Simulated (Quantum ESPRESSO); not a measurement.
# Si7Ge (alloy, x = 0.125, one random ordering in a cell of 16 atoms, cell built by hand): band edges, effective masses and transport, part 2 of 8

How do electrons and holes move in Si7Ge (alloy, x = 0.125, one random ordering in a cell of 16 atoms, cell built by hand)? Find the band edges, their curvature and the transport coefficients against doping.

Quantum ESPRESSO 7.5; DFT PBEsol, scalar-relativistic, plane waves, GBRV ultrasoft pseudopotentials.

So far, gap on the ground-state mesh (eV): step 2 (a first look on a coarse mesh) 0.485.

The structure was built from a prototype and need not be the compound's stable phase.

### 3. Relaxation

Gaps and masses hang on the geometry, which is therefore relaxed at this level first.

File relax.in:

```
 &control
    calculation='vc-relax',
    prefix='x',
    outdir='./tmp',
    pseudo_dir='./pseudo',
    tprnfor=.true.,
    tstress=.true.,
    forc_conv_thr=2.0d-05,
    etot_conv_thr=1.0d-07,
    nstep=40,
 /
 &system
    ibrav=0,
    nat=16,
    ntyp=2,
    ecutwfc=45.0,
    ecutrho=270.0,
    occupations='fixed',
    nbnd=44,
 /
 &electrons
    conv_thr=1.0d-11,
    mixing_beta=0.7,
    electron_maxstep=100,
 /
 &ions
 /
 &cell
    press_conv_thr=0.1,
 /
ATOMIC_SPECIES
 Si     28.0850  Si.upf
 Ge     72.6300  Ge.upf
CELL_PARAMETERS angstrom
     3.860361000    2.228781000    6.303943000
    -3.860361000    2.228781000    6.303943000
     0.000000000   -4.457561000    6.303943000
ATOMIC_POSITIONS crystal
 Si     0.687500000   0.687500000   0.187500000
 Si     0.687500000   0.687500000   0.687500000
 Si     0.187500000   0.687500000   0.687500000
 Si     0.187500000   0.687500000   0.187500000
 Si     0.687500000   0.187500000   0.687500000
 Si     0.687500000   0.187500000   0.187500000
 Ge     0.187500000   0.187500000   0.187500000
 Si     0.187500000   0.187500000   0.687500000
 Ge     0.812500000   0.812500000   0.812500000
 Si     0.812500000   0.812500000   0.312500000
 Si     0.312500000   0.812500000   0.312500000
 Si     0.312500000   0.812500000   0.812500000
 Si     0.812500000   0.312500000   0.312500000
 Si     0.812500000   0.312500000   0.812500000
 Si     0.312500000   0.312500000   0.812500000
 Si     0.312500000   0.312500000   0.312500000
K_POINTS automatic
 6 6 6 0 0 0
```

The run is started by

```sh
$ OMP_NUM_THREADS=1 mpirun -n 4 pw.x -nk 4 -in relax.in > relax.out
```

What it wrote:

```text
[banner, memory and clock lines left out]
Program PWSCF v.7.5

     Message from routine setup:
     using ibrav=0 with symmetry is DISCOURAGED, use correct ibrav instead

     G-vector sticks info

     bravais-lattice index     =            0
     lattice parameter (alat)  =      14.5901  a.u.
     unit-cell volume          =    2196.1165 (a.u.)^3
     number of atoms/cell      =           16
     number of atomic types    =            2
     number of electrons       =        84.00
     number of Kohn-Sham states=           44
     kinetic-energy cutoff     =      45.0000  Ry
     charge density cutoff     =     270.0000  Ry
     scf convergence threshold =      1.0E-11
     mixing beta               =       0.7000
     number of iterations used =            8  plain     mixing
     energy convergence thresh.=      1.0E-07
     force convergence thresh. =      2.0E-05
     press convergence thresh. =      1.0E-01
     Exchange-correlation= SLA  PW   PSX  PSC
                           (   1   4  10   8   0   0   0)
     nstep                     =           40

     celldm(1)=  14.590050  celldm(2)=   0.000000  celldm(3)=   0.000000
     celldm(4)=   0.000000  celldm(5)=   0.000000  celldm(6)=   0.000000

     crystal axes: (cart. coord. in units of alat)
               a(1) = (   0.500000   0.288675   0.816497 )
               a(2) = (  -0.500000   0.288675   0.816497 )
               a(3) = (   0.000000  -0.577350   0.816497 )

     reciprocal axes: (cart. coord. in units 2 pi/alat)
               b(1) = (  1.000000  0.577350  0.408248 )
               b(2) = ( -1.000000  0.577350  0.408248 )
               b(3) = (  0.000000 -1.154700  0.408248 )

     PseudoPot. # 1 for Si read from file:
     ./pseudo/Si.upf
     Pseudo is Ultrasoft + core correction, Zval =  4.0
     Using radial grid of  899 points,  6 beta functions with:
                l(1) =   0
                l(2) =   0
                l(3) =   1
                l(4) =   1
                l(5) =   2
                l(6) =   2
     Q(r) pseudized with  8 coefficients,  rinner =    0.900   0.900   0.900
                                                       0.900   0.900

     PseudoPot. # 2 for Ge read from file:
     ./pseudo/Ge.upf
     Pseudo is Ultrasoft + core correction, Zval = 14.0
     Using radial grid of  873 points,  6 beta functions with:
                l(1) =   0
                l(2) =   0
                l(3) =   1
                l(4) =   1
                l(5) =   2
                l(6) =   2
     Q(r) pseudized with  8 coefficients,  rinner =    1.400   1.400   1.400
                                                       1.400   1.400

     atomic species   valence    mass     pseudopotential
     Si                4.00    28.08500     Si( 1.00)
     Ge               14.00    72.63000     Ge( 1.00)

     12 Sym. Ops., with inversion, found

   Cartesian axes

     site n.     atom                  positions (alat units)
         1        Si     tau(   1) = (   0.0000000   0.2886752   1.2757759  )
         2        Si     tau(   2) = (   0.0000000   0.0000001   1.6840242  )
         3        Si     tau(   3) = (  -0.2500000  -0.1443375   1.2757759  )
         4        Si     tau(   4) = (  -0.2500000   0.1443376   0.8675276  )
         5        Si     tau(   5) = (   0.2500000  -0.1443375   1.2757759  )
         6        Si     tau(   6) = (   0.2500000   0.1443376   0.8675276  )
         7        Ge     tau(   7) = (   0.0000000   0.0000000   0.4592793  )
         8        Si     tau(   8) = (   0.0000000  -0.2886751   0.8675276  )
         9        Ge     tau(   9) = (  -0.0000000   0.0000001   1.9902104  )
        10        Si     tau(  10) = (  -0.0000000   0.2886752   1.5819621  )
        11        Si     tau(  11) = (  -0.2500000   0.1443376   1.1737138  )
        12        Si     tau(  12) = (  -0.2500000  -0.1443375   1.5819621  )
        13        Si     tau(  13) = (   0.2500000   0.1443376   1.1737138  )
        14        Si     tau(  14) = (   0.2500000  -0.1443375   1.5819621  )
        15        Si     tau(  15) = (  -0.0000000  -0.2886751   1.1737138  )
        16        Si     tau(  16) = (  -0.0000000   0.0000000   0.7654655  )

     number of k points=    32
                       cart. coord. in units 2pi/alat
        k(    1) = (   0.0000000   0.0000000   0.0000000), wk =   0.0092593
        k(    2) = (   0.0000000  -0.1924501   0.0680414), wk =   0.0555556
        k(    3) = (   0.0000000  -0.3849001   0.1360828), wk =   0.0555556
        k(    4) = (   0.0000000   0.5773502  -0.2041242), wk =   0.0277778
        k(    5) = (  -0.1666667  -0.0962250   0.1360828), wk =   0.0555556
        k(    6) = (  -0.1666667  -0.2886751   0.2041242), wk =   0.1111111
        k(    7) = (  -0.1666667   0.6735753  -0.1360828), wk =   0.1111111
        k(    8) = (  -0.1666667   0.4811252  -0.0680414), wk =   0.1111111
        k(    9) = (  -0.1666667   0.2886751  -0.0000000), wk =   0.0555556
        k(   10) = (  -0.3333333  -0.1924501   0.2721655), wk =   0.0555556
        k(   11) = (  -0.3333333   0.7698003  -0.0680414), wk =   0.1111111
        k(   12) = (  -0.3333333   0.5773502  -0.0000000), wk =   0.0555556
        k(   13) = (   0.5000000   0.2886751  -0.4082483), wk =   0.0277778
        k(   14) = (  -0.0000000   0.0000000   0.2041242), wk =   0.0185185
        k(   15) = (  -0.0000000  -0.1924501   0.2721655), wk =   0.0555556
        k(   16) = (  -0.0000000   0.7698003  -0.0680414), wk =   0.0555556
[...]
Dense  grid:   164193 G-vectors     FFT dimensions: (  80,  80,  80)

     Smooth grid:    89625 G-vectors     FFT dimensions: (  64,  64,  64)

     Initial potential from superposition of free atoms

     starting charge      83.9893, renormalised to      84.0000
     Starting wfcs are   74 randomized atomic wfcs

     per-process dynamical memory:   208.4 Mb

     Self-consistent Calculation

     iteration #  1     ecut=    45.00 Ry     beta= 0.70
     Davidson diagonalization with overlap
     ethr =  1.00E-02,  avg # of iterations =  2.0

     Threshold (ethr) on eigenvalues was too large:
     Diagonalizing with lowered threshold

     Davidson diagonalization with overlap
     ethr =  4.56E-04,  avg # of iterations =  2.2

     total energy              =    -560.18946664 Ry
     estimated scf accuracy    <       0.41018306 Ry

     iteration #  2     ecut=    45.00 Ry     beta= 0.70
     Davidson diagonalization with overlap
     ethr =  4.88E-04,  avg # of iterations =  2.1

     total energy              =    -560.20829953 Ry
     estimated scf accuracy    <       0.01695131 Ry

[...]
starting charge      83.9893, renormalised to      84.0000
     Starting wfcs are   74 randomized atomic wfcs

     per-process dynamical memory:   228.1 Mb

     Self-consistent Calculation

[...]
c_bands:  2 eigenvalues not converged
     c_bands:  2 eigenvalues not converged
     c_bands:  2 eigenvalues not converged
     c_bands:  1 eigenvalues not converged
     c_bands:  1 eigenvalues not converged
     c_bands:  1 eigenvalues not converged
     c_bands:  2 eigenvalues not converged
[...]
c_bands:  1 eigenvalues not converged
[...]
total energy              =    -560.21553543 Ry
[...]
iteration #  8     ecut=    45.00 Ry     beta= 0.70
     Davidson diagonalization with overlap
     ethr =  4.04E-10,  avg # of iterations =  3.2

     total energy              =    -560.21553555 Ry
     estimated scf accuracy    <       0.00000001 Ry

     iteration #  9     ecut=    45.00 Ry     beta= 0.70
     Davidson diagonalization with overlap
     ethr =  1.48E-11,  avg # of iterations =  5.1

     total energy              =    -560.21553556 Ry
     estimated scf accuracy    <          6.4E-09 Ry

     iteration # 10     ecut=    45.00 Ry     beta= 0.70
     Davidson diagonalization with overlap
     ethr =  7.64E-12,  avg # of iterations =  2.1

     total energy              =    -560.21553556 Ry
     estimated scf accuracy    <          3.3E-10 Ry

     iteration # 11     ecut=    45.00 Ry     beta= 0.70
     Davidson diagonalization with overlap
     ethr =  3.88E-13,  avg # of iterations =  3.9

     total energy              =    -560.21553556 Ry
     estimated scf accuracy    <          9.7E-11 Ry

     iteration # 12     ecut=    45.00 Ry     beta= 0.70
     Davidson diagonalization with overlap
     ethr =  1.15E-13,  avg # of iterations =  2.3

     total energy              =    -560.21553556 Ry
     estimated scf accuracy    <          4.4E-12 Ry

     iteration # 13     ecut=    45.00 Ry     beta= 0.70
     Davidson diagonalization with overlap
     ethr =  1.00E-13,  avg # of iterations =  1.0

     total energy              =    -560.21553556 Ry
     estimated scf accuracy    <          2.9E-13 Ry

     iteration # 14     ecut=    45.00 Ry     beta= 0.70
     Davidson diagonalization with overlap
     ethr =  1.00E-13,  avg # of iterations =  1.0

     total energy              =    -560.21553556 Ry
     estimated scf accuracy    <          1.5E-13 Ry

     iteration # 15     ecut=    45.00 Ry     beta= 0.70
     Davidson diagonalization with overlap
     ethr =  1.00E-13,  avg # of iterations =  1.0

     End of self-consistent calculation

          k = 0.0000 0.0000 0.0000 ( 11191 PWs)   bands (ev):

[...]
k = 0.0000-0.1925 0.0681 ( 11200 PWs)   bands (ev):

[...]
k = 0.0000-0.3850 0.1361 ( 11189 PWs)   bands (ev):

[...]
k = 0.0000 0.5776-0.2042 ( 11228 PWs)   bands (ev):

[...]
k =-0.1667-0.0963 0.1361 ( 11186 PWs)   bands (ev):

[...]
k =-0.1667-0.2888 0.2042 ( 11194 PWs)   bands (ev):

[...]
k =-0.1667 0.4813-0.0681 ( 11195 PWs)   bands (ev):

[...]
k =-0.1667 0.2888-0.0000 ( 11201 PWs)   bands (ev):

[...]
k =-0.3335-0.1925 0.2723 ( 11206 PWs)   bands (ev):

[...]
k =-0.3335 0.7701-0.0681 ( 11164 PWs)   bands (ev):

[...]
k =-0.3335 0.5776-0.0000 ( 11190 PWs)   bands (ev):

[...]
k = 0.5002 0.2888-0.4084 ( 11094 PWs)   bands (ev):

[...]
k = 0.0000-0.0000 0.2042 ( 11200 PWs)   bands (ev):

[...]
k = 0.0000-0.1925 0.2723 ( 11201 PWs)   bands (ev):

[...]
k =-0.0000 0.7701-0.0681 ( 11195 PWs)   bands (ev):

[...]
k =-0.0000 0.5776-0.0000 ( 11182 PWs)   bands (ev):

[...]
k =-0.0000 0.3850 0.0681 ( 11194 PWs)   bands (ev):

[...]
k =-0.1667-0.0963 0.3403 ( 11194 PWs)   bands (ev):

[...]
k =-0.1667 0.8663-0.0000 ( 11179 PWs)   bands (ev):

[...]
k =-0.1667 0.6738 0.0681 ( 11156 PWs)   bands (ev):

[...]
k =-0.1667 0.4813 0.1361 ( 11179 PWs)   bands (ev):

[...]
k = 0.6669 0.3850-0.3403 ( 11164 PWs)   bands (ev):

[...]
k = 0.6669 0.1925-0.2723 ( 11152 PWs)   bands (ev):

[...]
k = 0.6669 0.0000-0.2042 ( 11156 PWs)   bands (ev):

[...]
5.4547   5.4551   8.4091   8.4397

          k = 0.5002 0.2888-0.2042 ( 11164 PWs)   bands (ev):

[...]
4.9225   5.5134   7.5659   8.0788

          k = 0.0000-0.0000 0.4084 ( 11189 PWs)   bands (ev):

[...]
6.0085   6.0085   7.2794   7.4809

          k =-0.0000 0.9626 0.0681 ( 11195 PWs)   bands (ev):

[...]
5.1619   6.1031   7.5728   8.0304

          k =-0.0000 0.7701 0.1361 ( 11190 PWs)   bands (ev):

[...]
4.6952   5.8855   7.9044   8.2999

          k = 0.8336 0.4813-0.2723 ( 11182 PWs)   bands (ev):

[...]
5.4977   5.7715   7.7570   8.0075

          k = 0.8336 0.2888-0.2042 ( 11156 PWs)   bands (ev):

[...]
-2.4044  -2.2799  -0.6568  -0.3773  -0.0719  -0.0619   1.3330   1.3943
     2.1418   2.1549   2.3427   2.4090   2.4771   2.5136   3.5249   3.5366
     3.7584   3.7989   3.9740   4.0131   4.2059   4.2774   4.5030   4.5223
     5.3965   5.5081   8.4045   8.4101

          k =-0.0000 0.0000-0.6126 ( 11228 PWs)   bands (ev):

   -17.6985 -17.6983 -17.6983 -17.6979 -17.6977 -17.6977 -17.6722 -17.6722
   -17.6718 -17.6718  -4.9575  -4.7476  -3.3302  -2.9701  -2.8311  -2.8311
    -2.8272  -2.8272  -0.3664  -0.0956   0.0072   0.0072   0.0655   0.0655
     2.3749   2.4636   2.8436   2.8436   2.8470   2.8633   2.8633   2.9126
     4.1647   4.1647   4.1748   4.1772   4.3048   4.3048   5.6035   5.6035
     5.7573   5.7573   7.7083   7.7719

     highest occupied, lowest unoccupied level (ev):     6.4629    6.8675

!    total energy              =    -560.21553556 Ry
     estimated scf accuracy    <          4.1E-14 Ry

     The total energy is the sum of the following terms:
     one-electron contribution =    -328.99343325 Ry
     hartree contribution      =     214.83174908 Ry
     xc contribution           =    -174.96755144 Ry
     ewald contribution        =    -271.08629994 Ry

     convergence has been achieved in  15 iterations

     Forces acting on atoms (cartesian axes, Ry/au):

[...]
atom    9 type  2   force =     0.00000000    0.00000000   -0.00000582
     atom   10 type  1   force =     0.00000000   -0.00000271    0.00000997
     atom   11 type  1   force =    -0.00000024    0.00000014    0.00000120
     atom   12 type  1   force =     0.00000234    0.00000135    0.00000997
     atom   13 type  1   force =     0.00000024    0.00000014    0.00000120
     atom   14 type  1   force =    -0.00000234    0.00000135    0.00000997
     atom   15 type  1   force =     0.00000000   -0.00000027    0.00000120
     atom   16 type  1   force =    -0.00000000    0.00000000   -0.00001190

     Total force =     0.000032     Total SCF correction =     0.000000

     Computing stress (Cartesian axis) and pressure

          total   stress  (Ry/bohr**3)                   (kbar)     P=       -0.01
  -0.00000008  -0.00000000   0.00000000           -0.01       -0.00        0.00
  -0.00000000  -0.00000008   0.00000000           -0.00       -0.01        0.00
   0.00000000   0.00000000  -0.00000011            0.00        0.00       -0.02

     XML data file, charge density, pseudopotentials, collected wavefunctions
```

Wall time 16 min (4 MPI ranks of Arm Neoverse V2, shared host); peak memory 0.43 GiB.

Relaxation path:

| step | energy less that of the first step (eV) | largest force (eV/Å) | volume (Å³) |
| --- | --- | --- | --- |
| 1 | 0.0000 | 0.4259 | 325.43 |
| 2 | -0.0244 | 0.2768 | 325.27 |
| 3 | -0.0420 | 0.0641 | 325.03 |
| 4 | -0.0428 | 0.0098 | 325.00 |
| 5 | -0.0429 | 0.0068 | 325.03 |
| 6 | -0.0429 | 0.0028 | 325.05 |
| 7 | -0.0429 | 0.0004 | 325.06 |
| 8 | -0.0429 | 0.0003 | 325.06 |
| 9 | -0.0428 | 0.0003 | 325.06 |

| conventional cell, symmetrised | before | after | change |
| --- | --- | --- | --- |
| a (Å) | 7.721 | 7.718 | -0.0 % |
| b (Å) | 7.721 | 7.718 | -0.0 % |
| c (Å) | 18.912 | 18.904 | -0.0 % |
| volume (Å³/atom) | 20.34 | 20.32 | -0.1 % |

The atoms that moved most (Å, as changes of fractional coordinates times the final cell):

| atom | dx | dy | dz | length |
| --- | --- | --- | --- | --- |
| Si2 | 0.000 | 0.000 | -0.026 | 0.026 |
| Si16 | 0.000 | 0.000 | 0.026 | 0.026 |
| Si1 | 0.000 | -0.024 | 0.009 | 0.025 |
| Si15 | 0.000 | 0.024 | -0.009 | 0.025 |
| Si3 | 0.021 | 0.012 | 0.009 | 0.025 |
| Si5 | -0.021 | 0.012 | 0.009 | 0.025 |
| Si13 | -0.021 | -0.012 | -0.009 | 0.025 |
| Si11 | 0.021 | -0.012 | -0.009 | 0.025 |

This step gave:

| Quantity | Value |
| --- | --- |
| free energy | -7622.1207 eV |
| energy per atom | -476.3825 eV |
| volume per atom | 20.32 Å³ |
| pressure | -0.001333 GPa |
| gap on the ground-state mesh | 0.4046 eV |

The relaxation ends with a largest force of 3.1e-4 eV/Å.

(Continued in part 3 of 8.)

[Launcher and loader lines and one remark on files are left out of these logs.]

[Logs are printed without paths, hosts, clocks, repeated set-up lines and the standing remarks that a program may print on its own settings, such as how far it seeks lower states.]

[Hosts, paths, dates, database ids (printed as entryN), source tags and the programs' standing remarks are cut or masked in the printed files.]
